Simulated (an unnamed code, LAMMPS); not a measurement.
# Molecular dynamics of glassy 64SiO2-36Na2O (mol %) (84 atoms), part 2 of 3

Wanted: a short trajectory of glassy 64SiO2-36Na2O (mol %) (84 atoms) with its pair distributions.

unnamed code; Kohn-Sham DFT, PBE, PAW (set soft_2), plane waves.

The cell: 18 Si, 20 Na and 46 O. The quench rate of 10 K/ps far exceeds what a furnace or splat quench reaches. The network of bonds at the start is that of the classical potential that made the cell. Sampling is at Γ alone, for a cell whose shortest periodic width is 10 Å.

So far. Step 3 (Dynamics at 900 K): Over the second half of 200 fs the temperature averages 773 K, rising from about 727 to 810 K (means over the first and last quarter of that half). The conserved energy stays within 0.21 meV/atom, peak to peak. From first frame to last Na has the largest mean square displacement, 0.46 Å² at the end; the farthest move is 1.79 Å. The count of bonds goes from 160 in the first frame to 168 in the last, by one set of cutoffs: 11 pairs passed out of them and 19 came within.

## Step 4: Structure statistics late in the run

The g(r) is a mean over the second half; what follows it is taken at the last frame.

Density 2.46 g/cm³, 13.66 Å³ an atom.

Mean of 14 frames. Pair distribution functions g(r), in bins of 0.2 Å:

```tsv
r (Å)	total	O-O	O-Na	O-Si	Na-Na	Na-Si	Si-Si
1.40	0.02	0.00	0.00	0.09	0.00	0.00	0.00
1.60	2.67	0.00	0.00	11.37	0.00	0.00	0.00
1.80	0.72	0.00	0.00	3.07	0.00	0.00	0.00
2.00	0.07	0.00	0.23	0.03	0.00	0.00	0.00
2.20	0.52	0.01	1.98	0.00	0.00	0.00	0.00
2.40	0.94	0.45	3.10	0.00	0.00	0.00	0.00
2.60	1.44	3.29	1.65	0.00	0.26	0.09	0.00
2.80	1.11	2.56	0.76	0.00	0.59	0.95	0.30
3.00	0.81	0.58	0.67	0.12	2.17	1.77	2.89
3.20	1.03	0.78	0.71	0.32	2.04	2.56	3.44
3.40	0.96	0.74	0.75	0.71	1.86	2.25	0.84
3.60	1.00	0.85	0.82	1.09	1.55	1.77	0.03
3.80	1.00	0.85	0.81	1.51	0.84	1.27	0.03
4.00	1.02	0.80	0.78	1.72	1.08	0.83	0.64
4.20	1.06	0.72	0.96	1.84	0.99	0.62	0.94
4.40	1.13	0.88	1.39	1.48	0.68	0.77	0.91
4.60	1.06	1.10	1.28	0.99	0.83	0.53	1.33
4.80	1.00	1.19	1.23	0.79	0.65	0.59	0.73
5.00	0.98	1.34	1.01	0.61	0.69	0.64	1.42
```

Bonds by pair of elements; cutoffs follow the first minimum of g(r), held within bounds set by covalent radii, and pairs that aren't listed don't count as bonded:

```tsv
pair A-B	cutoff (Å)	bonds	mean length (Å)	spread (Å)	shortest (Å)	B about A	A about B
O-Na	2.93	96	2.47	0.212	1.94	2.09	4.8
O-Si	2.16	72	1.66	0.065	1.54	1.56	4
```

How many atoms have how many bonded neighbours:

```tsv
element	mean	2	3	4	5	6	7
Na	4.8	0	1	7	8	3	1
O	3.65	5	14	19	8	0	0
Si	4	0	0	18	0	0	0
```

Bond angles, per cent of each kind in bins of 5°:

```tsv
angle (°)	O-Na-O	Na-O-Si	O-Si-O	Na-O-Na	Si-O-Si
50–55	0.5	0.0	0.0	0.0	0.0
55–60	3.7	0.0	0.0	0.0	0.0
60–65	6.3	0.0	0.0	0.0	0.0
65–70	4.7	0.8	0.0	2.2	0.0
70–75	4.2	0.8	0.0	11.1	0.0
75–80	5.2	1.6	0.0	12.2	0.0
80–85	4.2	4.0	0.0	6.7	0.0
85–90	10.0	12.0	0.0	12.2	0.0
90–95	5.2	10.4	1.8	8.9	0.0
95–100	3.7	15.2	3.7	8.9	0.0
100–105	8.4	8.8	23.1	3.3	0.0
105–110	6.3	4.8	24.1	6.7	0.0
110–115	6.8	5.6	29.6	1.1	3.9
115–120	4.2	6.4	13.0	8.9	7.7
120–125	4.7	9.6	2.8	1.1	3.9
125–130	3.7	4.8	1.8	4.4	11.5
130–135	3.1	4.0	0.0	2.2	11.5
135–140	2.1	2.4	0.0	2.2	19.2
140–145	2.6	3.2	0.0	2.2	3.9
145–150	3.1	3.2	0.0	1.1	3.9
150–155	3.7	0.8	0.0	1.1	30.8
155–160	2.1	0.8	0.0	0.0	0.0
160–165	1.1	0.0	0.0	2.2	3.9
165–170	0.5	0.0	0.0	1.1	0.0
170–175	0.0	0.8	0.0	0.0	0.0
```

Bond angles (no mean is given where the spread exceeds 20°):

```tsv
angle	count	mean (°)	spread (°)
O-Na-O	191	-	-
Na-O-Si	125	108	20
O-Si-O	108	109	6.9
Na-O-Na	90	-	-
Si-O-Si	26	139	13.7
```

Oxygen atoms by the number of network formers (Si, P, Ge, B, Al, As, Ga) bound to them:

```tsv
network formers bound to O	O atoms	per cent
0	0	0
1	20	43.5
2	26	56.5
```

Network units: each former by its oxygen neighbours and how many of them bridge to another former:

```tsv
former	O neighbours	bridging O	atoms
Si	4	1	1
Si	4	2	5
Si	4	3	7
Si	4	4	5
```

Bond length by coordination (bonds to H left out):

```tsv
element	coordination	atoms	mean bond length (Å)
Na	3	1	2.31
Na	4	7	2.44
Na	5	8	2.50
Na	6	3	2.52
Na	7	1	2.45
O	2	5	1.69
O	3	14	1.99
O	4	19	2.17
O	5	8	2.30
```

Rings of the network by King's shortest-path rule, up to 12 atoms, one path for each pair of neighbours; H, halogens, alkali and alkaline-earth atoms are left out, and the last column divides by all other atoms, bonded or not:

```tsv
ring size (atoms)	rings	per network atom
10	5	0.078
12	4	0.062
```

For some of the pairs, g(r) has its first main peak near 2.7 Å (O-O), 2.4 Å (O-Na), 1.6 Å (O-Si), 3.3 Å (Na-Si) and 3.1 Å (Si-Si). With the cutoffs above, 40 % of Na atoms have 5, 41 % of O atoms have 4 and all Si atoms have 4 bonded neighbours. 56 % of the oxygens bridge two formers (Si) and 44 % are non-bridging. The commonest Si unit has 4 oxygens, 3 of them shared with other formers (7 of 18 atoms). Rings of 10 atoms are the most common (56 % of those counted); sizes run from 10 to 12, where the search stops.

## Step 5: Single point at the last frame

The last frame is solved again with fuller output, to read the electronic structure of a thermally displaced geometry.

input.yaml reads:

```yaml
crystal:
  lattice:
    - [10.46859, 0.0, 0.0]
    - [0.0, 10.46859, 0.0]
    - [0.0, 0.0, 10.46859]
  atoms:
    - { symbol: Si, position: [0.23509, 0.20941, 0.27432] }
    - { symbol: Si, position: [0.51336, 0.46561, 0.1646] }
    - { symbol: Si, position: [0.4865, 0.38902, 0.69844] }
    - { symbol: Si, position: [0.00524, 0.63775, 0.03798] }
    - { symbol: Si, position: [0.75559, 0.53442, 0.00367] }
    - { symbol: Si, position: [0.14575, 0.18929, 0.98726] }
    - { symbol: Si, position: [0.54072, 0.16537, 0.23951] }
    - { symbol: Si, position: [0.11714, 0.56954, 0.76611] }
    - { symbol: Si, position: [0.87429, 0.30821, 0.36608] }
    - { symbol: Si, position: [0.91008, 0.09293, 0.60477] }
    - { symbol: Si, position: [0.50264, 0.7287, 0.31507] }
    - { symbol: Si, position: [0.11068, 0.02434, 0.44763] }
    - { symbol: Si, position: [0.79878, 0.04957, 0.86105] }
    - { symbol: Si, position: [0.64652, 0.62436, 0.72808] }
    - { symbol: Si, position: [0.33004, 0.42516, 0.93083] }
    - { symbol: Si, position: [0.8641, 0.26058, 0.05319] }
    - { symbol: Si, position: [0.09816, 0.46314, 0.29081] }
    - { symbol: Si, position: [0.54039, 0.89913, 0.79397] }
    - { symbol: Na, position: [0.35509, 0.14252, 0.67903] }
    - { symbol: Na, position: [0.30557, 0.80047, 0.60712] }
    - { symbol: Na, position: [0.44771, 0.99286, 0.43555] }
    - { symbol: Na, position: [0.32893, 0.70631, 0.00125] }
    - { symbol: Na, position: [0.64737, 0.11167, 0.60546] }
    - { symbol: Na, position: [0.58472, 0.21014, 0.91637] }
    - { symbol: Na, position: [0.62477, 0.86529, 0.10397] }
    - { symbol: Na, position: [0.76349, 0.60038, 0.31469] }
    - { symbol: Na, position: [0.1533, 0.33037, 0.55289] }
    - { symbol: Na, position: [0.18432, 0.77996, 0.28222] }
    - { symbol: Na, position: [0.3581, 0.00998, 0.07018] }
    - { symbol: Na, position: [0.10209, 0.88342, 0.85771] }
    - { symbol: Na, position: [0.02056, 0.96227, 0.14404] }
    - { symbol: Na, position: [0.68089, 0.82472, 0.51222] }
    - { symbol: Na, position: [0.79819, 0.98238, 0.33268] }
    - { symbol: Na, position: [0.34674, 0.55297, 0.47334] }
    - { symbol: Na, position: [0.96689, 0.56394, 0.51668] }
    - { symbol: Na, position: [0.60436, 0.34458, 0.46443] }
    - { symbol: Na, position: [0.89958, 0.79919, 0.70047] }
    - { symbol: Na, position: [0.86942, 0.38719, 0.79507] }
    - { symbol: O, position: [0.40485, 0.7995, 0.2275] }
    - { symbol: O, position: [0.06391, 0.4628, 0.67442] }
    - { symbol: O, position: [0.20452, 0.08556, 0.89564] }
    - { symbol: O, position: [0.03831, 0.52048, 0.14176] }
    - { symbol: O, position: [0.87204, 0.19527, 0.48034] }
    - { symbol: O, position: [0.624, 0.77637, 0.75422] }
    - { symbol: O, position: [0.39589, 0.4909, 0.05163] }
    - { symbol: O, position: [0.22551, 0.91712, 0.4679] }
    - { symbol: O, position: [0.24874, 0.52875, 0.84925] }
    - { symbol: O, position: [0.01195, 0.94649, 0.35296] }
    - { symbol: O, position: [0.47245, 0.5463, 0.28751] }
    - { symbol: O, position: [0.77064, 0.37502, 0.9922] }
    - { symbol: O, position: [0.14168, 0.58445, 0.37783] }
    - { symbol: O, position: [0.51732, 0.54095, 0.69332] }
    - { symbol: O, position: [0.22756, 0.37561, 0.25555] }
    - { symbol: O, position: [0.87066, 0.91491, 0.88416] }
    - { symbol: O, position: [0.6067, 0.10994, 0.38332] }
    - { symbol: O, position: [0.00488, 0.58071, 0.89231] }
    - { symbol: O, position: [0.84794, 0.63767, 0.07212] }
    - { symbol: O, position: [0.05564, 0.03679, 0.5999] }
    - { symbol: O, position: [0.15946, 0.14785, 0.14553] }
    - { symbol: O, position: [0.62521, 0.55426, 0.09505] }
    - { symbol: O, position: [0.46993, 0.73927, 0.46533] }
    - { symbol: O, position: [0.44019, 0.86192, 0.91631] }
    - { symbol: O, position: [0.73433, 0.57289, 0.84896] }
    - { symbol: O, position: [0.64329, 0.78222, 0.29215] }
    - { symbol: O, position: [0.6131, 0.29578, 0.68197] }
    - { symbol: O, position: [0.37925, 0.15469, 0.26687] }
    - { symbol: O, position: [0.78301, 0.43052, 0.38651] }
    - { symbol: O, position: [0.37352, 0.37728, 0.59608] }
    - { symbol: O, position: [0.43313, 0.34508, 0.84402] }
    - { symbol: O, position: [0.47406, 0.96653, 0.65842] }
    - { symbol: O, position: [0.64214, 0.02456, 0.81792] }
    - { symbol: O, position: [0.81818, 0.97361, 0.57811] }
    - { symbol: O, position: [0.56594, 0.07216, 0.11501] }
    - { symbol: O, position: [0.87277, 0.24795, 0.21202] }
    - { symbol: O, position: [0.78102, 0.14027, 0.99768] }
    - { symbol: O, position: [0.56148, 0.31946, 0.20183] }
    - { symbol: O, position: [0.07132, 0.76841, 0.054] }
    - { symbol: O, position: [0.17, 0.17009, 0.40326] }
    - { symbol: O, position: [0.14095, 0.70888, 0.69416] }
    - { symbol: O, position: [0.22598, 0.32697, 0.98485] }
    - { symbol: O, position: [0.00321, 0.24854, 0.98455] }
    - { symbol: O, position: [0.01568, 0.36902, 0.37688] }
    - { symbol: O, position: [0.85618, 0.15743, 0.7425] }
    - { symbol: O, position: [0.74192, 0.62532, 0.61317] }
kpoints:
  mp_grid: { grid: [1, 1, 1] }
hamiltonian:
  xc: pbe
scf:
  occupations: { method: fermi_dirac, width: 0.05 }
output:
  forces: true
  stress: true
  populations: true
  dos:
    method: { smearing: { sigma: 0.1 } }
    de: 0.1
    projected: { site_lists: { Na: [Na], O: [O], Si: [Si] } }
  eigenvalues: true
  write_density: true
  write_potential: true
  volumetric_format: npy
  elf: true
```

On the command line:

```
> dft run input.yaml --threads 4 --pin off --max-ram 8192MiB --backend cpu --events-out ev --progress --plain --runs-dir out
```

Numbers of over 12 decimals in the logs are rounded to 6 here.

Log:

```text
[...]
Crystal: 84 atoms, lattice volume = 1147.267 Å³
Basis set: ecut = 420 eV, 22575 PW (Γ), exchange–correlation on 144×144×144 points (8 copies of the dense FFT grid, shifted against one another)
Bands: 348, of which v1, the nominal top of the filled ones, is band 264 counted from 1 (263 counted from 0)
Symmetry: 1 space group operations
[...]
k-points: 1
[...]
SCF iter   1: F=—  HF=-67353.863695 eV  |F-HF|=—  |Δ(HF+E_count)|=         —  Δρ=2.50e-3  dr2=1.28e-1  ethr=1.77e-3  ⟨swp⟩=6.0  Hψ=1454  notcnv=0  defer=25
[...]
SCF iter   9: F=-67353.831526 eV  HF=-67353.831526 eV  |F-HF|=3.89e-8  |Δ(HF+E_count)|=   2.97e-7  Δρ=2.57e-6  dr2=7.16e-8  ethr=1.89e-11  ⟨swp⟩=18.0  Hψ=2658  notcnv=0
SCF 1 converged in 9 iterations: F = -67353.831526 eV  dr2 = 7.16e-8
[...]
SCF converged after 9 iterations
Free energy (F): -67353.831526 eV
[...]
Internal energy: -67353.831526 eV  (E = F + TS)
E sigma→0 (E₀):  -67353.831526 eV
Fermi energy:    5.398886 eV
[...]
--- Forces (eV/Å), atoms counted from 1 ---
  atom   1  Si     0.51959013     2.94132286    -3.65930468
  atom   2  Si    -0.77229654     1.20119247    -0.78134066
  atom   3  Si     1.02068972    -1.28256555    -0.48759482
  atom   4  Si    -0.86286677    -2.33011255     0.57461606
  atom   5  Si    -2.69659385     1.10885021    -1.05078719
  atom   6  Si     2.34132173     2.12849452     1.14981523
  atom   7  Si     0.65377756    -2.97321999     0.49760283
  atom   8  Si     0.09921619     1.93218247     0.57929936
  atom   9  Si    -1.35489688     0.20455674    -0.19621316
  atom  10  Si    -2.39842821    -0.87139524    -0.89328280
  atom  11  Si    -1.28995036    -0.82278764     1.97743114
  atom  12  Si     1.86023307    -5.29559246    -0.20334957
  atom  13  Si    -0.71998768    -1.03348787    -0.28826832
  atom  14  Si     0.67976362     0.28149792    -1.12148360
[...]
atom  83  O      0.52055679    -0.83305986     0.87146389
  atom  84  O      1.82880412     0.06901601    -1.67296436
  max |Σ_I F_I| component: 5.03e-5 eV/Å
--- Stress (GPa, compression-positive) ---
        2.380612       0.277797      -1.267919
        0.277798      -1.244994       1.581665
       -1.267919       1.581664      -2.759706
  P = ⅓ Tr σ = -0.5414 GPa (-5.414 kbar)
--- Band table (eV) ---
[...]
--- Löwdin populations: 84 sites ---
  site symbol       q [e]
     0     Si      2.2926
     1     Si      2.3047
     2     Si      2.4480
[...]
83      O      6.9809
  spilling = 0.009226 (of n_electrons = 528.000000)
```

The job ended after 14 s (4 threads of Arm Neoverse V2, shared host; peak memory 1.4 GiB).

The run gave:

```yaml
free_energy: -67353.8315 eV
free_energy_per_atom: -801.8313 eV/atom
scf_cycles: 9
pressure: -0.5414 GPa
r_m_s_force_component: 1.198 eV/Å
longest_force: 5.617 eV/Å
fermi_energy: 5.399 eV
spacing_of_highest_filled_and_lowest_empty_level: 2.079 eV
spilling_of_the_projection: 0.009226
```

Neighbours are counted within 2.93 Å (O-Na), 2.16 Å (O-Si), the cutoffs taken from the dynamics.

Length of the force by element and coordination:

```tsv
element	coordination	atoms	mean length of the force (eV/Å)	spread	least	most
Na	all	20	0.704	0.455	0.202	1.99
Na	3	1	0.353	0	0.353	0.353
Na	4	7	0.766	0.531	0.270	1.99
Na	5	8	0.690	0.459	0.202	1.71
Na	6	3	0.735	0.329	0.326	1.13
Na	7	1	0.638	0	0.638	0.638
O	all	46	1.74	0.879	0.232	3.85
O	2	5	1.87	0.86	0.387	2.76
O	3	14	1.59	0.711	0.232	2.78
O	4	19	1.70	0.844	0.482	3.01
O	5	8	2.03	1.12	0.294	3.85
Si	all	18	2.79	1.34	1.29	5.62
```

Löwdin charges by element and coordination (they lack the spilled electrons, 0.058 e an atom on average):

```tsv
element	coordination	atoms	mean charge (e)	spread	least	most
Na	all	20	0.794	0.0097	0.777	0.810
Na	3	1	0.794	0	0.794	0.794
Na	4	7	0.794	0.0095	0.779	0.807
Na	5	8	0.792	0.0076	0.780	0.803
Na	6	3	0.803	0.0082	0.792	0.810
Na	7	1	0.777	0	0.777	0.777
O	all	46	-0.874	0.0852	-1.02	-0.763
O	2	5	-0.786	0.0169	-0.805	-0.763
O	3	14	-0.807	0.0314	-0.908	-0.779
O	4	19	-0.899	0.0739	-0.993	-0.788
O	5	8	-0.985	0.0171	-1.02	-0.960
Si	all	18	1.62	0.0681	1.50	1.73
```

States in the cell by windows of 1 eV, zero at the Fermi level; the larger projections on atomic orbitals stand beside the total:

```tsv
from (eV)	to (eV)	total	O p	Si p	Na s
-14	-13	0.0	0.0	0.0	0.0
-13	-12	1.9	1.2	0.1	0.0
-12	-11	6.1	4.0	0.4	0.0
-11	-10	8.9	6.1	0.9	0.0
-10	-9	13.0	9.2	1.8	0.0
-9	-8	14.9	11.2	2.8	0.0
-8	-7	14.1	10.9	2.0	0.1
-7	-6	29.8	24.5	2.5	0.3
-6	-5	44.5	38.0	2.8	0.6
-5	-4	44.9	40.6	1.7	0.7
-4	-3	46.9	43.2	1.5	0.7
-3	-2	35.4	33.2	0.8	0.4
-2	-1	14.8	14.0	0.2	0.2
-1	0	0.8	0.8	0.0	0.0
0	1	0.4	0.0	0.0	0.2
1	2	1.6	0.1	0.1	0.9
2	3	8.1	1.2	1.2	3.0
3	4	10.1	1.4	1.8	3.3
4	5	23.5	3.2	6.8	5.3
```

Between -26 and -14 eV lie 212 more states.

The stored curve holds about 488 of the 528 electrons; the rest, give or take the few that broadening carries across the Fermi level, lie in deeper levels below its range.

The levels nearest the highest filled one (over half full), pooled over k-points and spins:

```tsv
level less the highest filled one (eV)	occupation
-0.792	2
-0.703	2
-0.591	2
-0.473	2
-0.332	2
0	2
2.08	0
3.69	0
3.76	0
3.84	0
3.91	0
4.09	0
```

Electrostatic potential energy in the ac plane at fractional y = 0.155, with atoms of Si and Na and O within 0.2 Å of it. With pseudopotentials it is smooth inside the atoms' cores, unlike the true potential.

Values in eV, 13 rows by 16 columns, each cell a mean:
```
  4 -14 -33 -12   6   8   8   6   1  -8   2   1 -21  -7   6   7
  8   5   3   1   8   9   8   6   2  -7   2   4   1   2   6   8
  9   9   9   9   8   5   5   6   7   7   7   6   3 -15  -7   8
  8   9   8   7   1 -24 -15   4   8   8   7   7   4 -32 -23   5
  5   8   8   6  -1 -28 -19   4   7   1 -15   0   6  -2 -17  -8
  4   7   7   6   5   3   4   6   6   0 -16   0   6  -2 -18  -9
  6   5   1   4   8   7   7   7   8   7   7   8   8 -13 -21   4
  7   2 -33 -24   6   8   8   8   8  -9  -2   9   9   3   1   7
  8   6 -10 -17  -7  -2  -6   3  -4 -12   0   9   8   7   7   8
  8   7  -1 -26 -21 -26 -37 -17 -39 -32   1   8   8   8   8   8
  8   2 -27 -16   1   3   0  -4 -25 -18   4   8   8   7   7   8
  7   0 -27 -11   6   7   7   7   6   7   9   9   7   4   3   6
  4 -13 -31 -11   5   7   7   8   8   7   8   1 -29 -13   2   5
```
Columns run along a (10.5 Å; values clipped at the 3rd and 97th percentile), rows up along c (10.5 Å). Atoms in or near the plane, at fractional coordinates: Si at (0.54, 0.24), Na at (0.36, 0.68), O at (0.16, 0.15), O at (0.38, 0.27), O at (0.78, 0.00), O at (0.17, 0.40), O at (0.86, 0.74).

ELF in the ac plane at fractional y = 0.155, with atoms of Si and Na and O within 0.2 Å of it. It is the smooth field of the valence electrons, not physical close to the nuclei.

Ten even steps from '_' (0.00) to '@' (0.84), each cell a mean:
```
##**--..--++##++--..____________::--....##@@%%##%%++..::**
==--::==##@@@@##++::__________--****--__--##@@%%**--__..--
....::++%%@@@@%%**::__________::++++::____--====::..______
____..==##%%%%##++..____________....______....--====--..__
______::==++**==..________________________..==%%@@@@%%**::
__________....____..--::__________________..**@@##**@@%%==
________________--******--________________..##@@##**@@%%--
....::..________++**--**++__________....____==%%@@@@@@**::
--======::______--******--________--++**==____--++++==--::
==++==--..________::--::__________++****++..__..::----::--
::::::..__________________________::==++::____==##%%%%**--
..____..--====::______________......________--##@@@@@@%%--
____::**%%@@%%**::__________::++**##**==..__--%%@@@@@@%%==
__..**@@%%##@@%%--__________--##@@@@@@%%==__..**@@@@@@##::
__..**@@##**@@##::..--==::__::##@@@@@@@@**..__::++**++--__
____==##@@@@@@++::++%%@@##--::**@@@@@@%%**..______..______
____..::++**==::++@@%%%%@@##--==##%%%%**--______......____
______..----::..**@@##==@@@@==..::==++--..____::++**++--__
__..==##%%@@##--==%%@@@@@@##::..::::--::____..==##%%%%++..
__--%%@@%%%%@@++::--####++----++**##++--______::++##**==..
__--%%@@****@@**::__..::..::++##%%%%**::________..::::..__
__..++%%@@@@%%++..________::++##%%##++..__--++==--::....__
--::::++####++::__________::++****++::__==%%@@@@%%++::::--
**++--....::::::..________........____..##@@##**@@**::::++
```
Columns run along a (10.5 Å), rows up along c (10.5 Å). Atoms in or near the plane, at fractional coordinates: Si at (0.54, 0.24), Na at (0.36, 0.68), O at (0.16, 0.15), O at (0.38, 0.27), O at (0.78, 0.00), O at (0.17, 0.40), O at (0.86, 0.74).

Mean Löwdin charges: Na +0.79, O -0.87, Si +1.62 e (they miss 0.92 % of the electrons, so they add up to more than the cell's charge). The largest share in the top eV of filled states is O p (97 % of the projected weight), and in the lowest eV of empty states Na s (55 % of the projected weight).

(Part 2 of 3 ends here.)

[Logs are printed without paths, hosts, clocks, repeated set-up lines and the standing remarks that a program may print on its own settings, such as how far it seeks lower states.]

[Hosts, paths, dates, database ids (printed as entryN), source tags and the programs' standing remarks are cut or masked in the printed files.]
